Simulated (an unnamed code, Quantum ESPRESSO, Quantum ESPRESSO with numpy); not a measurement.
# CsH (invented, started as wurtzite): band edges in two programs, part 2 of 4

Aim: do two plane-wave programs agree on the gap, masses and deformation potentials of CsH (invented, started as wurtzite)?

Quantum ESPRESSO 7.5 and the unnamed code; DFT PBE, scalar-relativistic, plane waves, GBRV ultrasoft pseudopotentials (the session's first sound run).

So far. Step 2 (Ground state, Quantum ESPRESSO): At this level the gap is 2.97 eV on the k-mesh of the self-consistent run, which can miss the band edges.

## (3) Bands over the whole zone, Quantum ESPRESSO

A mesh of 12×12×10 points at fixed density shows where the extrema lie and feeds the interpolation.

Contents of nscf.in:

```
 &control
  verbosity = 'high'
    calculation='nscf',
    prefix='x',
    outdir='./tmp',
    pseudo_dir='./pseudo',
 /
 &system
  nbnd = 20
    ibrav=0,
    nat=4,
    ntyp=2,
    ecutwfc=40.0,
    ecutrho=240.0,
    occupations='fixed',
 /
 &electrons
  diago_full_acc = .true.
  diago_thr_init = 1.0d-9
    conv_thr=1.0d-12,
    mixing_beta=0.7,
    electron_maxstep=100,
 /
ATOMIC_SPECIES
 Cs    132.9055  Cs.upf
 H       1.0080  H.upf
CELL_PARAMETERS angstrom
     5.341275306    0.000000000    0.000000000
    -2.670637653    4.625680104    0.000000000
     0.000000000    0.000000000    6.398868946
ATOMIC_POSITIONS crystal
 Cs     0.333333333   0.666666667  -0.062500000
 Cs     0.666666667   0.333333333   0.437500000
 H      0.333333333   0.666666667   0.437500000
 H      0.666666667   0.333333333   0.937500000
K_POINTS automatic
 12 12 10 0 0 0
```

Run with:

```
OMP_NUM_THREADS=1 mpirun -n 4 pw.x -nk 4 -in nscf.in > nscf.out
```

The program printed:

```text
[banner, memory and clock lines left out]
Program PWSCF v.7.5

     Atomic positions and unit cell read from directory:
     ./tmp/x.save/

     Message from routine setup:
     using ibrav=0 with symmetry is DISCOURAGED, use correct ibrav instead

     G-vector sticks info

     bravais-lattice index     =            0
     lattice parameter (alat)  =      10.0935  a.u.
     unit-cell volume          =    1066.8918 (a.u.)^3
     number of atoms/cell      =            4
     number of atomic types    =            2
     number of electrons       =        20.00
     number of Kohn-Sham states=           20
     kinetic-energy cutoff     =      40.0000  Ry
     charge density cutoff     =     240.0000  Ry
     Exchange-correlation=  SLA  PW   PBX  PBC
                           (   1   4   3   4   0   0   0)

     celldm(1)=  10.093547  celldm(2)=   0.000000  celldm(3)=   0.000000
     celldm(4)=   0.000000  celldm(5)=   0.000000  celldm(6)=   0.000000

     crystal axes: (cart. coord. in units of alat)
               a(1) = (   1.000000   0.000000   0.000000 )
               a(2) = (  -0.500000   0.866025   0.000000 )
               a(3) = (   0.000000   0.000000   1.198004 )

     reciprocal axes: (cart. coord. in units 2 pi/alat)
               b(1) = (  1.000000  0.577350 -0.000000 )
               b(2) = (  0.000000  1.154701  0.000000 )
               b(3) = (  0.000000 -0.000000  0.834722 )

     PseudoPot. # 1 for Cs read from file:
     ./pseudo/Cs.upf
     Pseudo is Ultrasoft + core correction, Zval =  9.0
     Using radial grid of  905 points,  6 beta functions with:
                l(1) =   0
                l(2) =   0
                l(3) =   1
                l(4) =   1
                l(5) =   2
                l(6) =   2
     Q(r) pseudized with  6 coefficients,  rinner =    1.500   1.500   1.500
                                                       1.500   1.500

     PseudoPot. # 2 for H  read from file:
     ./pseudo/H.upf
     Pseudo is Ultrasoft, Zval =  1.0
     Using radial grid of  615 points,  2 beta functions with:
                l(1) =   0
                l(2) =   0
     Q(r) pseudized with  8 coefficients,  rinner =    0.700

     atomic species   valence    mass     pseudopotential
     Cs                9.00   132.90550     Cs( 1.00)
     H                 1.00     1.00800     H ( 1.00)

     12 Sym. Ops. (no inversion) found ( 6 have fractional translation)

   Cartesian axes

     site n.     atom                  positions (alat units)
         1        Cs     tau(   1) = (  -0.0000000   0.5773503  -0.0748752  )
         2        Cs     tau(   2) = (   0.5000000   0.2886751   0.5241267  )
         3        H      tau(   3) = (  -0.0000000   0.5773503   0.5241267  )
         4        H      tau(   4) = (   0.5000000   0.2886751   1.1231287  )

   Crystallographic axes

     site n.     atom                  positions (cryst. coord.)
         1        Cs     tau(   1) = (  0.3333333  0.6666667 -0.0625000  )
         2        Cs     tau(   2) = (  0.6666667  0.3333333  0.4375000  )
         3        H      tau(   3) = (  0.3333333  0.6666667  0.4375000  )
         4        H      tau(   4) = (  0.6666667  0.3333333  0.9375000  )

     number of k points=   114
                       cart. coord. in units 2pi/alat
        k(    1) = (   0.0000000   0.0000000   0.0000000), wk =   0.0013889
        k(    2) = (   0.0000000   0.0000000   0.0834722), wk =   0.0027778
        k(    3) = (   0.0000000   0.0000000   0.1669444), wk =   0.0027778
        k(    4) = (   0.0000000   0.0000000   0.2504165), wk =   0.0027778
        k(    5) = (   0.0000000   0.0000000   0.3338887), wk =   0.0027778
        k(    6) = (   0.0000000   0.0000000  -0.4173609), wk =   0.0013889
        [...]

                       cryst. coord.
        k(    1) = (   0.0000000   0.0000000   0.0000000), wk =   0.0013889
        k(    2) = (   0.0000000   0.0000000   0.1000000), wk =   0.0027778
        k(    3) = (   0.0000000   0.0000000   0.2000000), wk =   0.0027778
        k(    4) = (   0.0000000   0.0000000   0.3000000), wk =   0.0027778
        k(    5) = (   0.0000000   0.0000000   0.4000000), wk =   0.0027778
        k(    6) = (   0.0000000   0.0000000  -0.5000000), wk =   0.0013889
        [...]

     Dense  grid:    66917 G-vectors     FFT dimensions: (  50,  50,  60)

     Smooth grid:    36499 G-vectors     FFT dimensions: (  45,  45,  50)

     The potential is recalculated from file :
     ./tmp/x.save/charge-density

     Starting wfcs are   28 randomized atomic wfcs

     Band Structure Calculation
     Davidson diagonalization with overlap

     Computing kpt #:     1  of    29 on this pool

     Computing kpt #:     2  of    29 on this pool

     Computing kpt #:     3  of    29 on this pool

     Computing kpt #:     4  of    29 on this pool

     Computing kpt #:     5  of    29 on this pool

     Computing kpt #:     6  of    29 on this pool

     Computing kpt #:     7  of    29 on this pool

     Computing kpt #:     8  of    29 on this pool

     Computing kpt #:     9  of    29 on this pool

     Computing kpt #:    10  of    29 on this pool

     Computing kpt #:    11  of    29 on this pool

     Computing kpt #:    12  of    29 on this pool

     Computing kpt #:    13  of    29 on this pool

     Computing kpt #:    14  of    29 on this pool

     Computing kpt #:    15  of    29 on this pool

     Computing kpt #:    16  of    29 on this pool

[...]
Computing kpt #:    22  of    29 on this pool

     Computing kpt #:    23  of    29 on this pool

     Computing kpt #:    24  of    29 on this pool

     Computing kpt #:    25  of    29 on this pool

     Computing kpt #:    26  of    29 on this pool

     Computing kpt #:    27  of    29 on this pool

     Computing kpt #:    28  of    29 on this pool

     Computing kpt #:    29  of    29 on this pool

     ethr =  1.00E-09,  avg # of iterations = 47.7

     End of band structure calculation

          k = 0.0000 0.0000 0.0000 (  4555 PWs)   bands (ev):

   -19.2877 -19.1985  -6.3911  -6.1305  -6.1305  -5.9291  -5.9291  -5.7748
     0.6616   1.1896   6.1088   6.4364   6.4364   7.2160   7.2160   7.2605
     7.2605   7.5974   8.6575   8.9671

          k = 0.0000 0.0000 0.0835 (  4573 PWs)   bands (ev):

   -19.2856 -19.2007  -6.3804  -6.1256  -6.1256  -5.9341  -5.9341  -5.7956
     0.7103   1.2144   6.1234   6.3633   6.3633   7.1035   7.1035   7.3871
     7.4176   7.4176   8.7024   8.7989

          k = 0.0000 0.0000 0.1669 (  4554 PWs)   bands (ev):

   -19.2792 -19.2070  -6.3483  -6.1115  -6.1115  -5.9485  -5.9485  -5.8537
     0.8448   1.2787   6.1551   6.2430   6.2430   6.8593   6.8593   6.9662
     7.7871   7.7871   8.2552   8.6354

          k = 0.0000 0.0000 0.2504 (  4554 PWs)   bands (ev):

   -19.2694 -19.2169  -6.2951  -6.0894  -6.0894  -5.9710  -5.9710  -5.9384
     1.0311   1.3526   6.1667   6.1674   6.1674   6.5528   6.6022   6.6022
     7.8291   8.2695   8.2695   8.3765

     [... levels at further points cut ...]
          k = 0.3333 0.5774-0.4174 (  4536 PWs)   bands (ev):

   -19.2356 -19.2356  -6.4225  -6.4225  -6.1285  -6.1285  -5.8306  -5.8306
     1.9421   1.9421   5.5541   5.5541   5.5994   5.5994   7.9403   7.9403
     7.9447   7.9447   9.7425   9.7425

     highest occupied, lowest unoccupied level (ev):     1.9421    4.9030

     XML data file, pseudopotentials, collected wavefunctions
```

This step gave:

```
gap on the band mesh : 2.961 eV
```

## (4) Effective masses, Quantum ESPRESSO

The curvature is taken from levels at small steps around each extremum, in 13 directions and at two step lengths.

bands.in, as its differences from nscf.in of step 3:

```diff
@@ -2,3 +2,3 @@
   verbosity = 'high'
-    calculation='nscf',
+    calculation='bands',
     prefix='x',
@@ -35,3 +35,12 @@
  H      0.666666667   0.333333333   0.937500000
-K_POINTS automatic
- 12 12 10 0 0 0
+K_POINTS crystal
+ 106
+   0.000000000  0.363355744  0.373527793 1
+   0.034003615  0.346353936  0.373527793 1
+   0.000000000  0.392803738  0.373527793 1
+   0.000000000  0.363355744  0.414264258 1
+   0.024044187  0.372156527  0.373527793 1
+   0.024044187  0.330510774  0.373527793 1
+   0.024044187  0.351333650  0.402332823 1
+   0.024044187  0.351333650  0.344722762 1
+      [... 98 more points cut here ...]
```

Run with:

```
OMP_NUM_THREADS=1 mpirun -n 4 pw.x -nk 4 -in bands.in > bands.out
```

The program printed:

```text
[banner, memory and clock lines left out]
Program PWSCF v.7.5

     Atomic positions and unit cell read from directory:
     ./tmp/x.save/

     Message from routine setup:
     using ibrav=0 with symmetry is DISCOURAGED, use correct ibrav instead

     G-vector sticks info

     bravais-lattice index     =            0
     lattice parameter (alat)  =      10.0935  a.u.
     unit-cell volume          =    1066.8918 (a.u.)^3
     number of atoms/cell      =            4
     number of atomic types    =            2
     number of electrons       =        20.00
     number of Kohn-Sham states=           20
     kinetic-energy cutoff     =      40.0000  Ry
     charge density cutoff     =     240.0000  Ry
     Exchange-correlation=  SLA  PW   PBX  PBC
                           (   1   4   3   4   0   0   0)

     celldm(1)=  10.093547  celldm(2)=   0.000000  celldm(3)=   0.000000
     celldm(4)=   0.000000  celldm(5)=   0.000000  celldm(6)=   0.000000

     crystal axes: (cart. coord. in units of alat)
               a(1) = (   1.000000   0.000000   0.000000 )
               a(2) = (  -0.500000   0.866025   0.000000 )
               a(3) = (   0.000000   0.000000   1.198004 )

     reciprocal axes: (cart. coord. in units 2 pi/alat)
               b(1) = (  1.000000  0.577350 -0.000000 )
               b(2) = (  0.000000  1.154701  0.000000 )
               b(3) = (  0.000000 -0.000000  0.834722 )

     PseudoPot. # 1 for Cs read from file:
     ./pseudo/Cs.upf
     Pseudo is Ultrasoft + core correction, Zval =  9.0
     Using radial grid of  905 points,  6 beta functions with:
                l(1) =   0
                l(2) =   0
                l(3) =   1
                l(4) =   1
                l(5) =   2
                l(6) =   2
     Q(r) pseudized with  6 coefficients,  rinner =    1.500   1.500   1.500
                                                       1.500   1.500

     PseudoPot. # 2 for H  read from file:
     ./pseudo/H.upf
     Pseudo is Ultrasoft, Zval =  1.0
     Using radial grid of  615 points,  2 beta functions with:
                l(1) =   0
                l(2) =   0
     Q(r) pseudized with  8 coefficients,  rinner =    0.700

     atomic species   valence    mass     pseudopotential
     Cs                9.00   132.90550     Cs( 1.00)
     H                 1.00     1.00800     H ( 1.00)

     12 Sym. Ops. (no inversion) found ( 6 have fractional translation)

   Cartesian axes

     site n.     atom                  positions (alat units)
         1        Cs     tau(   1) = (  -0.0000000   0.5773503  -0.0748752  )
         2        Cs     tau(   2) = (   0.5000000   0.2886751   0.5241267  )
         3        H      tau(   3) = (  -0.0000000   0.5773503   0.5241267  )
         4        H      tau(   4) = (   0.5000000   0.2886751   1.1231287  )

   Crystallographic axes

     site n.     atom                  positions (cryst. coord.)
         1        Cs     tau(   1) = (  0.3333333  0.6666667 -0.0625000  )
         2        Cs     tau(   2) = (  0.6666667  0.3333333  0.4375000  )
         3        H      tau(   3) = (  0.3333333  0.6666667  0.4375000  )
         4        H      tau(   4) = (  0.6666667  0.3333333  0.9375000  )

     number of k points=   106
                       cart. coord. in units 2pi/alat
        k(    1) = (   0.0000000   0.4195671   0.3117918), wk =   0.0188679
        k(    2) = (   0.0340036   0.4195671   0.3117918), wk =   0.0188679
        k(    3) = (   0.0000000   0.4535707   0.3117918), wk =   0.0188679
        k(    4) = (   0.0000000   0.4195671   0.3457954), wk =   0.0188679
        k(    5) = (   0.0240442   0.4436113   0.3117918), wk =   0.0188679
        k(    6) = (   0.0240442   0.3955229   0.3117918), wk =   0.0188679
        [...]

                       cryst. coord.
        k(    1) = (   0.0000000   0.3633557   0.3735278), wk =   0.0188679
        k(    2) = (   0.0340036   0.3463539   0.3735278), wk =   0.0188679
        k(    3) = (   0.0000000   0.3928037   0.3735278), wk =   0.0188679
        k(    4) = (   0.0000000   0.3633557   0.4142643), wk =   0.0188679
        k(    5) = (   0.0240442   0.3721565   0.3735278), wk =   0.0188679
        k(    6) = (   0.0240442   0.3305108   0.3735278), wk =   0.0188679
        [...]

     Dense  grid:    66917 G-vectors     FFT dimensions: (  50,  50,  60)

     Smooth grid:    36499 G-vectors     FFT dimensions: (  45,  45,  50)

     The potential is recalculated from file :
     ./tmp/x.save/charge-density

     Starting wfcs are   28 randomized atomic wfcs

     Band Structure Calculation
     Davidson diagonalization with overlap

     Computing kpt #:     1  of    27 on this pool

     Computing kpt #:     2  of    27 on this pool

     Computing kpt #:     3  of    27 on this pool

     Computing kpt #:     4  of    27 on this pool

     Computing kpt #:     5  of    27 on this pool

     Computing kpt #:     6  of    27 on this pool

     Computing kpt #:     7  of    27 on this pool

     Computing kpt #:     8  of    27 on this pool

     Computing kpt #:     9  of    27 on this pool

     Computing kpt #:    10  of    27 on this pool

     Computing kpt #:    11  of    27 on this pool

     Computing kpt #:    12  of    27 on this pool

     Computing kpt #:    13  of    27 on this pool

     Computing kpt #:    14  of    27 on this pool

     Computing kpt #:    15  of    27 on this pool

     Computing kpt #:    16  of    27 on this pool

[...]
Computing kpt #:    20  of    27 on this pool

     Computing kpt #:    21  of    27 on this pool

     Computing kpt #:    22  of    27 on this pool

     Computing kpt #:    23  of    27 on this pool

     Computing kpt #:    24  of    27 on this pool

     Computing kpt #:    25  of    27 on this pool

     Computing kpt #:    26  of    27 on this pool

     Computing kpt #:    27  of    27 on this pool

     ethr =  1.00E-09,  avg # of iterations = 52.1

     End of band structure calculation

          k = 0.0000 0.4196 0.3118 (  4565 PWs)   bands (ev):

   -19.2466 -19.2288  -6.4129  -6.3315  -6.1150  -6.0032  -5.9485  -5.8458
     1.6645   1.7602   4.8946   5.1375   6.8111   6.8632   7.1811   7.3235
     8.5872   8.6069   9.0974   9.4504

          k = 0.0340 0.4196 0.3118 (  4560 PWs)   bands (ev):

   -19.2465 -19.2288  -6.4126  -6.3321  -6.1168  -6.0045  -5.9469  -5.8452
     1.6672   1.7622   4.8975   5.1404   6.7871   6.8384   7.1947   7.3436
     8.5805   8.6377   9.0859   9.3999

          k = 0.0000 0.4536 0.3118 (  4570 PWs)   bands (ev):

   -19.2451 -19.2294  -6.4229  -6.3472  -6.1183  -6.0043  -5.9404  -5.8448
     1.7003   1.7839   4.8990   5.1259   6.8303   6.8578   7.1525   7.4300
     8.6414   8.6545   9.0160   9.3606

          k = 0.0000 0.4196 0.3458 (  4565 PWs)   bands (ev):

   -19.2438 -19.2316  -6.4107  -6.3548  -6.0978  -6.0209  -5.9233  -5.8526
     1.7151   1.7818   4.8983   5.0570   6.8461   6.8702   7.0677   7.2200
     8.7247   8.7303   9.0964   9.3194

     [... levels at further points cut ...]
          k = 0.3726 0.5381-0.4566 (  4559 PWs)   bands (ev):

   -19.2364 -19.2351  -6.4222  -6.4159  -6.1516  -6.0983  -5.8394  -5.8316
     1.9223   1.9291   5.3667   5.4173   5.7960   5.8148   7.7362   7.8401
     8.1119   8.1638   9.6641   9.6902

     XML data file, pseudopotentials, collected wavefunctions
```

Numbers from this step:

```yaml
gap: 2.953 eV
least_direct_gap_at_the_extrema: 3.134 eV
```

Principal masses from central differences at 0.008 and 0.03 1/Å; none where several bands meet, where no mass tensor could be fitted or where the gap at the point is too small for a parabola; 0.04 and 0.08 1/Å away from Γ, extrapolated to zero step, since the plane-wave count jumps with k. Band extrema:

```tsv
band	point	k1	k2	k3	valleys in the zone	degeneracy	E - E_VBM (eV)	direct gap there (eV)	m1 (m_e)	m2 (m_e)	m3 (m_e)	DOS mass of one valley (m_e)	conductivity mass (m_e)	non-parabolicity (1/eV)
conduction	(0,0.36,0.37)	0	0.3634	0.3735	12	1	2.953	3.134	1.13	2.07	2.11	1.71	1.63	-
valence	H	0.3333	0.3333	-0.5	2	2	0	3.612	-	-	-	-	-	-
```

Cartesian directions of the cell. Directional masses, by row:

```tsv
band	point	branch from the edge	offset from the edge (eV)	m along 100 (m_e)	m along 010 (m_e)	m along 001 (m_e)	m along 110 (m_e)	m along 101 (m_e)	m along 011 (m_e)	m along 111 (m_e)
conduction	(0,0.36,0.37)	1	0	2.11	1.2	1.89	1.53	1.99	1.81	1.9
valence	H	1	0	2.55	2.55	0.774	2.55	1.45	1.45	1.83
valence	H	2	0	2.55	2.55	0.774	2.55	1	1	1.19
```

The refined gap is 2.953 eV, 20 meV under the value on the ground-state mesh, which misses an extremum. Spin–orbit coupling is left out, and with these heavy atoms it can move the edges and change the masses.

## (5) Transport from the interpolated bands, Quantum ESPRESSO

The bands are interpolated by star functions and summed on a fine mesh. With rigid bands and one relaxation time τ, the Seebeck coefficient is free of τ and the conductivities scale with it.

This step: DFT PBE, scalar-relativistic, plane waves, GBRV ultrasoft pseudopotentials (Quantum ESPRESSO with numpy post-processing).

This step gave:

```
hole density-of-states mass at 300 K     : 4.96 m_e, all valleys
electron density-of-states mass at 300 K : 11.7 m_e, all valleys; rough where light
gap used                                 : 2.953 eV
```

Mean of the diagonal. The Seebeck coefficient by n-type doping:

```tsv
n-type doping (cm^-3)	300 K (μV/K)	600 K (μV/K)	900 K (μV/K)
1.0e17	-989	-1046	-1067
1.0e18	-790	-848	-868
3.0e18	-696	-753	-774
1.0e19	-592	-649	-670
3.0e19	-498	-555	-575
1.0e20	-395	-451	-471
3.0e20	-302	-356	-376
1.0e21	-203	-252	-271
```

Mean of the diagonal. Seebeck coefficient against p-type doping:

```tsv
p-type doping (cm^-3)	300 K (μV/K)	600 K (μV/K)	900 K (μV/K)
1.0e17	898	978	1015
1.0e18	700	780	817
3.0e18	605	685	722
1.0e19	502	582	618
3.0e19	408	487	524
1.0e20	306	384	420
3.0e20	218	290	326
1.0e21	131	191	223
```

Settings: bands on 12×12×10 points, 774 star functions (5 a point), sums on 77×77×55; no shift of the gap.

(Part 2 of 4 ends here.)

[Launcher and loader lines and one remark on files are left out of these logs.]

[Logs are printed without paths, hosts, clocks, repeated set-up lines and the standing remarks that a program may print on its own settings, such as how far it seeks lower states.]

[Hosts, paths, dates, database ids (printed as entryN), source tags and the programs' standing remarks are cut or masked in the printed files.]
